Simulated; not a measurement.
## From PBE to G0W0: MoS2/MoS2 (multilayer of trigonal-prismatic sheets)

Wanted: the gap of MoS2/MoS2 (multilayer of trigonal-prismatic sheets) with a many-body correction, and the time that it takes.

Method: PBE, then G0W0 on it, plane waves, PAW.

Report form: the programs' logs are mostly left out.

## 1. The structure

The cell holds 6 atoms: 2 Mo and 4 S. Cell: a = 3.152 Å, b = 3.152 Å, c = 41.600 Å, α = 90.0°, β = 90.0°, γ = 120.0°. Regions: layer 1 (MoS2), 3 atoms (1 Mo and 2 S); layer 2 (MoS2), 3 atoms (1 Mo and 2 S). Vacuum lies along c.

The structure was relaxed with PBE-D3(BJ). The runs that relaxed it are not among those shown. The default PAW set here is soft_2. Its files were made with PBE. The Coulomb interaction is cut off across the vacuum.

## 2. Bands along the symmetry lines

Levels along a band path and on the mesh show where this functional puts the band edges.

This step: DFT, PBE, plane waves, PAW.

File input.yaml:

```yaml
crystal:
  lattice:
    - [3.1517644627, 0.0, 0.0]
    - [-1.5758822313, 2.7295080914, 0.0]
    - [0.0, 0.0, 41.6]
  atoms:
    - { symbol: Mo, position: [0.3333333333, 0.6666666667, 0.4271354801] }
    - { symbol: S, position: [0.6666666667, 0.3333333333, 0.4647836221] }
    - { symbol: S, position: [0.6666666667, 0.3333333333, 0.3894521398] }
    - { symbol: Mo, position: [0.6666666667, 0.3333333333, 0.5728645199] }
    - { symbol: S, position: [0.3333333333, 0.6666666667, 0.6105478602] }
    - { symbol: S, position: [0.3333333333, 0.6666666667, 0.5352163779] }
  periodic: [true, true, false]
kpoints:
  mp_grid: { grid: [9, 9, 1] }
  band_path:
    path:
      - [0, 0, 0]
      - [0.5, 0, 0]
      - [0.3333333333333, 0.3333333333333, 0]
      - [0, 0, 0]
    npoints: 10
hamiltonian:
  xc: pbe
scf:
  occupations: { method: fermi_dirac, width: 0.02 }
  n_extra_bands: 6
output:
  eigenvalues: true
  write_density: true
  write_potential: true
  elf: true
  volumetric_format: npy
```

Launch:

```bash
> dft run input.yaml --threads 3 --pin off --max-ram 92160MiB --backend cuda --events-out ev --progress --plain --runs-dir out --devices 1 --max-vram 13GiB  # rebuilt from the run's record
```

Run time: 10 s. Hardware: 1 × NVIDIA H100 80GB HBM3 (shared by 6 runs) with 3 threads of AMD EPYC 7R13 (Zen 3), shared host; peak memory 0.99 GiB; 12 s of CPU time.

Numbers from this step:

```yaml
filled_bands: 26
gap: 1.214 eV
valence_top_at: Γ
conduction_bottom_at: k = (0.167, 0.167, 0.000)
least_direct_gap: 1.743 eV
cell_height: 41.60 Å
thickness_between_outer_atoms: 9.198 Å
ionisation_potential_top_face: 5.427 eV
electron_affinity_top_face: 4.213 eV
```

Over mesh and path the gap is 1.214 eV, from k = Γ to k = (0.167, 0.167, 0.000). The least direct gap found is 1.743 eV, at k = (0.333, 0.333, 0.000). On the 9×9×1 mesh alone the same run gives 1.285 eV, so that mesh misses an edge of PBE: 1.285 − 1.214 = +0.071 eV. The program's warnings for this run: xc potential rough in thin density.

The electronic bands at the labelled points (eV, zero at the top of the highest nominally filled band):

| point | band 23 | band 24 | band 25 | band 26 | band 27 | band 28 | band 29 | band 30 |
| --- | --- | --- | --- | --- | --- | --- | --- | --- |
| Γ | -1.94 | -1.78 | -0.76 | 0.00 | 2.32 | 2.32 | 2.35 | 2.35 |
| halfway | -2.03 | -1.67 | -1.29 | -1.22 | 1.52 | 1.84 | 1.92 | 1.98 |
| M | -1.47 | -1.35 | -1.19 | -1.12 | 1.84 | 1.87 | 2.29 | 2.44 |
| halfway | -2.57 | -2.29 | -0.86 | -0.75 | 1.71 | 1.77 | 2.54 | 2.66 |
| K | -2.64 | -2.64 | -0.56 | -0.46 | 1.29 | 1.29 | 2.22 | 2.80 |
| halfway | -1.59 | -1.51 | -1.31 | -1.29 | 1.21 | 1.64 | 1.98 | 2.12 |
| Γ | -1.94 | -1.78 | -0.76 | 0.00 | 2.32 | 2.32 | 2.35 | 2.35 |

ELF in the ca plane at fractional y = 0.333, with atoms of S and Mo within 0.2 Å of it. It is the smooth field of the valence electrons, not physical close to the nuclei.

Values, 5 rows by 16 columns, each cell a mean:
```
0.00 0.00 0.00 0.00 0.02 0.31 0.82 0.75 0.49 0.40 0.74 0.74 0.12 0.38 0.41 0.50
0.00 0.00 0.00 0.00 0.04 0.49 0.92 0.31 0.53 0.47 0.29 0.87 0.10 0.15 0.55 0.59
0.00 0.00 0.00 0.00 0.02 0.31 0.82 0.73 0.49 0.41 0.72 0.74 0.12 0.38 0.42 0.51
0.00 0.00 0.00 0.00 0.00 0.04 0.24 0.43 0.26 0.26 0.43 0.22 0.35 0.72 0.41 0.31
0.00 0.00 0.00 0.00 0.00 0.03 0.22 0.42 0.24 0.25 0.41 0.20 0.36 0.74 0.41 0.30
```
Columns run along c (16.0 Å, from fractional 0.22 to 0.60 of the cell), rows up along a (3.2 Å). Atoms in or near the plane, at fractional coordinates: S at (0.46, 0.67), S at (0.39, 0.67), Mo at (0.57, 0.67).

Electrostatic potential energy in the ca plane at fractional y = 0.333, with atoms of S and Mo within 0.2 Å of it. With pseudopotentials it is smooth inside the atoms' cores, unlike the true potential.

Ten even steps from '0' (-52 eV) to '9' (0 eV), each cell a mean:
```
99999999999999999986457888875468999998863136
99999999999999999962114888841126999999730002
99999999999999999852323788722325999999720001
99999999999999999962115888841127999999830002
99999999999999999987567877876578999998874346
99999999999999999999888766788999999887888888
99999999999999999999998655789999999877788888
99999999999999999999888766788899999988888778
```
Columns run along c (16.0 Å, from fractional 0.22 to 0.60 of the cell; values clipped at the 3rd and 97th percentile), rows up along a (3.2 Å). Atoms in or near the plane, at fractional coordinates: S at (0.46, 0.67), S at (0.39, 0.67), Mo at (0.57, 0.67).

## 3. G0W0 on the 9×9×1 mesh

G0W0 replaces the xc potential by a self-energy built once from the orbitals of the start. Levels are corrected in the window of bands that the input names, at points of the mesh.

This step: G0W0 on PBE, plane waves, PAW.

input.yaml, the sections that differ from step 2:

```yaml
kpoints:
  mp_grid: { grid: [9, 9, 1] }
scf:
  occupations: { method: fixed }
  convergence: { dr2_threshold: 1.0e-10 }
gw:
  n_empty_bands: 475
  ecut_chi: 70.0
  qp_bands: [v2, c2]
  qp_kpoints: band_edges
  screening: { model: contour_deformation }
# crystal, hamiltonian: as in step 2
# output: removed
```

The job ended after 2 min (1 × NVIDIA H100 80GB HBM3 (shared by 6 runs) with 3 threads; peak memory 2.5 GiB; 3.6 min of CPU time).

Numbers from this step:

| Quantity | Value |
| --- | --- |
| bands summed | 501 |
| plane waves in the screening matrix | 465 |
| q-points in the mesh | 81 |
| G0W0 gap over the corrected points | 1.836 eV |
| k of the valence top | 0, 0, 0 |
| k of the conduction bottom | 0.1111, 0.2222, 0 |
| starting gap on the mesh | 1.285 eV |
| Z at the valence top | 0.7333 |
| Z at the conduction bottom | 0.7367 |
| least direct G0W0 gap over the corrected points | 2.348 eV |

Over 11 of 12 irreducible mesh points the G0W0 gap is 1.836 eV, from k = Γ to k = (0.111, 0.222, 0.000). The PBE gap of this run on the mesh is 1.285 eV. The two states that bound the G0W0 gap lie that far apart at the start, so the correction of the gap is 1.836 − 1.285 = +0.551 eV.

Labels follow the order of the start: v1 is the top filled band, c1 the lowest empty one; levels that stay degenerate share a row, the window can cut a multiplet, doubted levels are not marked in this list, bands outside the window were not corrected, and the list may be a part of the corrected levels. The levels before and after the correction (eV, zero at the valence-band top of each column):

|  | conduction bottom | valence top |
| --- | --- | --- |
| Kohn-Sham | 1.29 | 0.00 |
| G0W0 | 1.84 | 0.00 |

|  | level | occupation | energy (eV) |
| --- | --- | --- | --- |
| Kohn-Sham | Γ v2 | 2 | -0.761 |
| Kohn-Sham | Γ v1 | 2 | 0.000 |
| Kohn-Sham | Γ c1-c2 | 0 | 2.323 |
| Kohn-Sham | (0.111 0.222 0) v2 | 2 | -1.343 |
| Kohn-Sham | (0.111 0.222 0) v1 | 2 | -1.305 |
| Kohn-Sham | (0.111 0.222 0) c1 | 0 | 1.285 |
| Kohn-Sham | (0.111 0.222 0) c2 | 0 | 1.684 |
| G0W0 | Γ v2 | 2 | -0.832 |
| G0W0 | Γ v1 | 2 | 0.000 |
| G0W0 | Γ c1-c2 | 0 | 2.964 |
| G0W0 | (0.111 0.222 0) v2 | 2 | -1.365 |
| G0W0 | (0.111 0.222 0) v1 | 2 | -1.317 |
| G0W0 | (0.111 0.222 0) c1 | 0 | 1.836 |
| G0W0 | (0.111 0.222 0) c2 | 0 | 2.292 |

The parts of the quasiparticle energy for the two states that bound the G0W0 gap, in eV on the run's own scale (QP = start + Σx + Σc − Vxc, with Σc at the quasiparticle energy):

| edge | k | band | start | Σx | Σc | Vxc | Z | QP |
| --- | --- | --- | --- | --- | --- | --- | --- | --- |
| valence top | Γ | 26 | −5.427 | −19.393 | 0.843 | −18.635 | 0.733 | −5.343 |
| conduction bottom | (0.111, 0.222, 0.000) | 27 | −4.141 | −13.656 | −3.651 | −17.942 | 0.737 | −3.507 |

## 4. Spin-orbit coupling in PBE

This run has two-component orbitals with spin-orbit coupling.

This step: DFT, PBE with spin-orbit coupling, plane waves, PAW.

input.yaml, the sections that differ from step 3:

```yaml
kpoints:
  mp_grid: { grid: [9, 9, 1] }
  band_path:
    path:
      - [0.0, 0.0, 0.0]
      - [0.5, 0.0, 0.0]
      - [0.3333333333, 0.3333333333, 0.0]
      - [0.1666666667, 0.1666666667, 0.0]
    npoints: 1
scf:
  occupations: { method: fermi_dirac, width: 0.02 }
  n_extra_bands: 12
magnetization:
  noncollinear: true
  spin_orbit: true
output:
  eigenvalues: true
  write_density: true
  write_potential: true
  elf: true
  volumetric_format: npy
# crystal, hamiltonian: as in step 3
# gw: removed
```

It took 9.3 s on 1 × NVIDIA H100 80GB HBM3 (shared by 6 runs) with 3 threads; peak memory 1.2 GiB.

This step gave:

```yaml
gap: 1.207 eV
valence_top_at: Γ
conduction_bottom_at: k = (0.167, 0.167, 0.000)
least_direct_gap: 1.700 eV
cell_height: 41.60 Å
thickness_between_outer_atoms: 9.198 Å
ionisation_potential_top_face: 5.423 eV
electron_affinity_top_face: 4.216 eV
```

Over mesh and listed points the gap is 1.207 eV, from k = Γ to k = (0.167, 0.167, 0.000). The least direct gap found is 1.700 eV, at k = (0.333, 0.333, 0.000). On the 9×9×1 mesh alone the same run gives 1.279 eV, so that mesh misses an edge of PBE+SOC: 1.279 − 1.207 = +0.072 eV. PBE+SOC against PBE: 1.207 − 1.214 = −0.007 eV, with the same mesh, set of files (read in its fully relativistic form for the spin-orbit run) and cutoff, and both edges at the same k points. The spin-orbit run sees mesh and listed points alone, so its gap is an upper bound: the coupling can move an edge off these points, and the change over the zone, its sign included where it is small, is not known. The program's warnings for this run: xc potential rough in thin density.

## 5. The runs together

Each gap is the least one over the points named; times are wall times on shared hosts, not benchmarks. A G0W0 time includes the run's own self-consistent start. Runs with listed points see these and the mesh alone, so an edge that moves elsewhere is missed. Rows marked * are further runs, not shown as steps, whose inputs differ from the G0W0 step on the same start in the columns given; solver thresholds can differ too.

| level | mesh | files, cutoff | bands summed, screening | points | gap (eV) | valence top | conduction bottom | least direct gap (eV) | time |
| --- | --- | --- | --- | --- | --- | --- | --- | --- | --- |
| PBE | 9×9×1 | soft_2 PAW, 420 eV | - | mesh and path | 1.214 | Γ | (0.167, 0.167, 0.000) | 1.743 | 10 s |
| PBE+SOC | 9×9×1 | soft_2 PAW, 420 eV | - | mesh and listed points | 1.207 | Γ | (0.167, 0.167, 0.000) | 1.700 | 9.3 s |
| G0W0@PBE* | 9×9×1 | soft_2 PAW, 420 eV | 216, 38 eV | 11 of 12 irreducible mesh points | 1.793 | Γ | (0.111, 0.222, 0.000) | 2.365 | 55 s |
| G0W0@PBE | 9×9×1 | soft_2 PAW, 420 eV | 501, 70 eV | 11 of 12 irreducible mesh points | 1.836 | Γ | (0.111, 0.222, 0.000) | 2.348 | 2 min |

## 6. Outcome

- PBE gap over mesh and path: 1.214 eV, from k = Γ to k = (0.167, 0.167, 0.000)
- G0W0@PBE gap over 11 of 12 irreducible mesh points: 1.836 eV, from k = Γ to k = (0.111, 0.222, 0.000)
- PBE+SOC gap over mesh and listed points: 1.207 eV
- GW settings: 9×9×1 mesh, 475 empty bands, screening to 70 eV
- known limits: finite bands, screening cutoff and k mesh; no spin-orbit coupling in G0W0; screening cutoff under 40 eV in some runs

Over 11 of 12 irreducible mesh points the G0W0 gap is 1.836 eV, from k = Γ to k = (0.111, 0.222, 0.000). The PBE gap of this run on the mesh is 1.285 eV. The two states that bound the G0W0 gap lie that far apart at the start, so the correction of the gap is 1.836 − 1.285 = +0.551 eV. The valence state moves by −5.343 − (−5.427) = +0.084 eV and the conduction state by −3.507 − (−4.141) = +0.634 eV, on the run's own scale; with 216 bands the edge states move by +0.436 and +0.944 eV, so the split between the edges depends on the bands and cutoff. Over mesh and path, PBE puts the conduction bottom at k = (0.167, 0.167, 0.000), where no G0W0 correction was computed. The G0W0 gap over the whole zone is therefore not known from this run; at its settings it can only be equal to or under the 1.836 eV found, and no correction is carried over from another point. For the start itself the gap is 1.214 eV over mesh and path and 1.285 eV on the mesh of the G0W0 run. From 216 bands and 38 eV to 501 bands and 70 eV the gap moves by 1.836 − 1.793 = +0.043 eV; bands and screening cutoff rise together, so their parts are not told apart. Two runs can't test a law of convergence, so the limit is not known. PBE+SOC against PBE: 1.207 − 1.214 = −0.007 eV, with the same mesh, set of files (read in its fully relativistic form for the spin-orbit run) and cutoff, and both edges at the same k points. The spin-orbit run sees mesh and listed points alone, so its gap is an upper bound: the coupling can move an edge off these points, and the change over the zone, its sign included where it is small, is not known. What spin-orbit coupling does to the G0W0 levels was not computed, so no sum with the G0W0 gap is formed. The G0W0 runs are scalar-relativistic. No pair of G0W0 runs that differ in the mesh alone is shown (9×9×1 is a supercell whose nearest images lie 28 Å apart), so the error from the mesh is not known here. G0W0 is shown with one set of atomic data (soft_2 PAW), so the error from the files is not known here. A screening cutoff under 40 eV is crude: G0W0@PBE with 216 bands at 38 eV.

[Paths, hosts, dates, memory and timing lines, banners, echoed tables and standing remarks are left out of the program output.]

[Logs are printed without paths, hosts, clocks, repeated set-up lines and the standing remarks that a program may print on its own settings, such as how far it seeks lower states.]

[Runs of the session that timed out or met a known fault of the program may be left out.]

[Cells called generated may have been cut or substituted from an entry of the Crystallography Open Database or the Materials Project.]

[Hosts, paths, dates, database ids (printed as entryN), source tags and the programs' standing remarks are cut or masked in the printed files.]
